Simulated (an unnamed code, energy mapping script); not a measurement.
# EuN in a distorted rock-salt structure: energy mapping under PBE+U (6 eV), part 2 of 2

How strongly do the moments of EuN in a distorted rock-salt structure couple under PBE+U (6 eV)? The plan is to run several orders and fit a Heisenberg model.

PBE with U = 6 eV on Eu f, ortho-atomic projectors; plane waves, U on orthogonalised atomic orbitals unless named otherwise, collinear spin, no spin–orbit coupling.

So far: Set-up; Probe run; One set of occupation matrices for all orders; Order 1: parallel, cell A of 4 atoms; Parallel start in cell B (4 atoms).

## Step 6: Run 3 (parallel; cell C, 6 atoms)

A new cell needs its own zero of energy.

File input.yaml:

```yaml
crystal:
  lattice:
    - [0.0, 2.527941719, 2.52794172]
    - [5.042148549, 0.013734926, -0.013734927]
    - [-2.500471992, 2.500471921, -5.02841364]
  atoms:
    - { symbol: Eu, position: [0.333333333, 0.333333333, 0.666666667], spin: 7.0 }
    - { symbol: Eu, position: [0.0, 0.0, 0.0], spin: 7.0 }
    - { symbol: Eu, position: [0.666666667, 0.666666667, 0.333333333], spin: 7.0 }
    - { symbol: "N", position: [0.333333333, 0.833333333, 0.666666667] }
    - { symbol: "N", position: [0.0, 0.5, 0.0] }
    - { symbol: "N", position: [0.666666667, 0.166666667, 0.333333333] }
magnetization:
  spin_polarized: true
kpoints:
  mp_grid: { grid: [11, 8, 11] }
hamiltonian:
  xc: pbe
  hubbard:
    sites:
      - { species: Eu, l: f, u_eff: 6.0 }
      - { site: 0, l: f, u_eff: 6.0, starting_ns: [{ spin: up, occupation_matrix: eu1_major }, { spin: down, occupation_matrix: eu1_minor }] }
      - { site: 1, l: f, u_eff: 6.0, starting_ns: [{ spin: up, occupation_matrix: eu1_major }, { spin: down, occupation_matrix: eu1_minor }] }
      - { site: 2, l: f, u_eff: 6.0, starting_ns: [{ spin: up, occupation_matrix: eu1_major }, { spin: down, occupation_matrix: eu1_minor }] }
    projectors: ortho-atomic
    occupation_matrices:
      eu1_major:
        matrix:
          - [0.69, -0.189, 0.189, 0.0, -0.055, 0.243, 0.243]
          - [-0.189, 0.883, 0.115, 0.0, -0.033, 0.15, 0.149]
          - [0.189, 0.115, 0.883, 0.0, 0.033, -0.149, -0.15]
          - [0.0, 0.0, 0.0, 0.999, 0.0, 0.0, 0.0]
          - [-0.055, -0.033, 0.033, 0.0, 0.989, 0.043, 0.043]
          - [0.243, 0.15, -0.149, 0.0, 0.043, 0.806, -0.193]
          - [0.243, 0.149, -0.15, 0.0, 0.043, -0.193, 0.806]
      eu1_minor:
        matrix:
          - [0.012, 0.0, 0.0, 0.0, 0.0, -0.001, -0.001]
          - [0.0, 0.007, 0.0, 0.0, 0.0, -0.004, 0.0]
          - [0.0, 0.0, 0.007, 0.0, 0.0, 0.0, 0.004]
          - [0.0, 0.0, 0.0, 0.004, 0.0, 0.0, 0.0]
          - [0.0, 0.0, 0.0, 0.0, 0.001, 0.0, 0.0]
          - [-0.001, -0.004, 0.0, 0.0, 0.0, 0.009, 0.0]
          - [-0.001, 0.0, 0.004, 0.0, 0.0, 0.0, 0.009]
scf:
  occupations: { method: fermi_dirac, width: 0.05 }
output:
  eigenvalues: true
```

Run with:

```bash
$ dft run input.yaml --threads 4 --pin off --max-ram 8192MiB --backend cpu --events-out ev --progress --plain --runs-dir out
```

Numbers of over 12 decimals in the logs are rounded to 6 here.

The log of the run:

```text
Error: invalid value for `hamiltonian.hubbard.occupation_matrices.<name>.matrix`: entry `eu1_major`: each eigenvalue of the Hermitian part (A + A†)/2 must be in [0, 1] (what scf.occupations and, for a Hubbard block, its projectors allow) to within 1e-6; got [0.064325, 1.000022]; an excess that is rounding is cured by diagonalising that part, clipping its eigenvalues to the range and typing the block so rebuilt to 7 decimals or more, rounded to nearest; a larger one is not rounding, and clipping it would specify another state than the one typed: a run's own block outside the range can be given by the file that the run left (hamiltonian.hubbard, starting_ns: [rest of the remark cut]
```

Run time: 0.05 s. Hardware: 4 threads of Arm Neoverse V2, shared host; peak memory 0.076 GiB.

The program refused the input before any cycle.

The program's message: “Error: invalid value for `hamiltonian.hubbard.occupation_matrices.<name>.matrix`: entry `eu1_major`: each eigenvalue of the Hermitian part (A + A†)/2 must be in [0, 1] (what scf.occupations and, for a …”

## Step 7: Order 4: parallel, cell D of 6 atoms

A new cell needs its own zero of energy.

input.yaml, the sections that differ from step 6:

```yaml
crystal:
  lattice:
    - [2.514206847, 0.013734908, 2.514206811]
    - [2.514206847, -2.514206811, -0.013734909]
    - [5.069618259, 5.042148584, -5.042148585]
  atoms:
    - { symbol: Eu, position: [0.333333333, 0.333333333, 0.666666667], spin: 7.0 }
    - { symbol: Eu, position: [0.666666667, 0.666666667, 0.333333333], spin: 7.0 }
    - { symbol: Eu, position: [0.0, 0.0, 0.0], spin: 7.0 }
    - { symbol: "N", position: [0.666666667, 0.666666667, 0.833333333] }
    - { symbol: "N", position: [0.0, 0.0, 0.5] }
    - { symbol: "N", position: [0.333333333, 0.333333333, 0.166666667] }
kpoints:
  mp_grid: { grid: [12, 12, 4] }
# magnetization, hamiltonian, scf, output: as in step 6
```

The log of the run:

```text
Error: invalid value for `hamiltonian.hubbard.occupation_matrices.<name>.matrix`: entry `eu1_major`: each eigenvalue of the Hermitian part (A + A†)/2 must be in [0, 1] (what scf.occupations and, for a Hubbard block, its projectors allow) to within 1e-6; got [0.064325, 1.000022]; an excess that is rounding is cured by diagonalising that part, clipping its eigenvalues to the range and typing the block so rebuilt to 7 decimals or more, rounded to nearest; a larger one is not rounding, and clipping it would specify another state than the one typed: a run's own block outside the range can be given by the file that the run left (hamiltonian.hubbard, starting_ns: [rest of the remark cut]
```

Wall time 0.05 s (4 threads); peak memory 0.076 GiB.

The input was rejected at the start.

The program's message: “Error: invalid value for `hamiltonian.hubbard.occupation_matrices.<name>.matrix`: entry `eu1_major`: each eigenvalue of the Hermitian part (A + A†)/2 must be in [0, 1] (what scf.occupations and, for a …”

## Step 8: Parallel start in cell E (6 atoms)

A new cell needs its own zero of energy.

input.yaml, the sections that differ from step 7:

```yaml
crystal:
  lattice:
    - [-0.013734855, -2.514206829, 2.514206829]
    - [0.0, 2.527941719, 2.52794172]
    - [-7.556355396, -0.027469834, -2.500471884]
  atoms:
    - { symbol: Eu, position: [0.0, 0.0, 0.0], spin: 7.0 }
    - { symbol: Eu, position: [0.333333333, 0.333333333, 0.666666667], spin: 7.0 }
    - { symbol: Eu, position: [0.666666667, 0.666666667, 0.333333333], spin: 7.0 }
    - { symbol: "N", position: [0.833333333, 0.833333333, 0.666666667] }
    - { symbol: "N", position: [0.166666667, 0.166666667, 0.333333333] }
    - { symbol: "N", position: [0.5, 0.5, 0.0] }
kpoints:
  mp_grid: { grid: [10, 10, 10] }
# magnetization, hamiltonian, scf, output: as in step 7
```

The log of the run:

```text
Error: invalid value for `hamiltonian.hubbard.occupation_matrices.<name>.matrix`: entry `eu1_major`: each eigenvalue of the Hermitian part (A + A†)/2 must be in [0, 1] (what scf.occupations and, for a Hubbard block, its projectors allow) to within 1e-6; got [0.064325, 1.000022]; an excess that is rounding is cured by diagonalising that part, clipping its eigenvalues to the range and typing the block so rebuilt to 7 decimals or more, rounded to nearest; a larger one is not rounding, and clipping it would specify another state than the one typed: a run's own block outside the range can be given by the file that the run left (hamiltonian.hubbard, starting_ns: [rest of the remark cut]
```

The job ended after 0.05 s (4 threads; peak memory 0.077 GiB).

The program refused the input before any cycle.

The program's message: “Error: invalid value for `hamiltonian.hubbard.occupation_matrices.<name>.matrix`: entry `eu1_major`: each eigenvalue of the Hermitian part (A + A†)/2 must be in [0, 1] (what scf.occupations and, for a …”

## Step 9: The fit

Each energy difference is a sum of couplings weighted by the pairs that the order reverses. A few near shells are fitted to the differences by least squares. Energies are those extrapolated to zero occupation width, not the free energies F.

No pair of orders in one cell converged with its signs kept, so no coupling can be fitted.

## Step 10: Outcome

| Quantity | Value |
| --- | --- |
| couplings | not obtained |

**Reading.** The program refused these inputs, so nothing was computed.

[Logs and program files are shortened in this print: banners, set-up blocks, solver, clock and traceback lines can be left out without a mark of their own.]

[Logs are printed without paths, hosts, clocks, repeated set-up lines and the standing remarks that a program may print on its own settings, such as how far it seeks lower states.]

[Hosts, paths, dates, database ids (printed as entryN), source tags and the programs' standing remarks are cut or masked in the printed files.]

[Where a cell is said to come from a database of computed structures, the database is the Materials Project.]
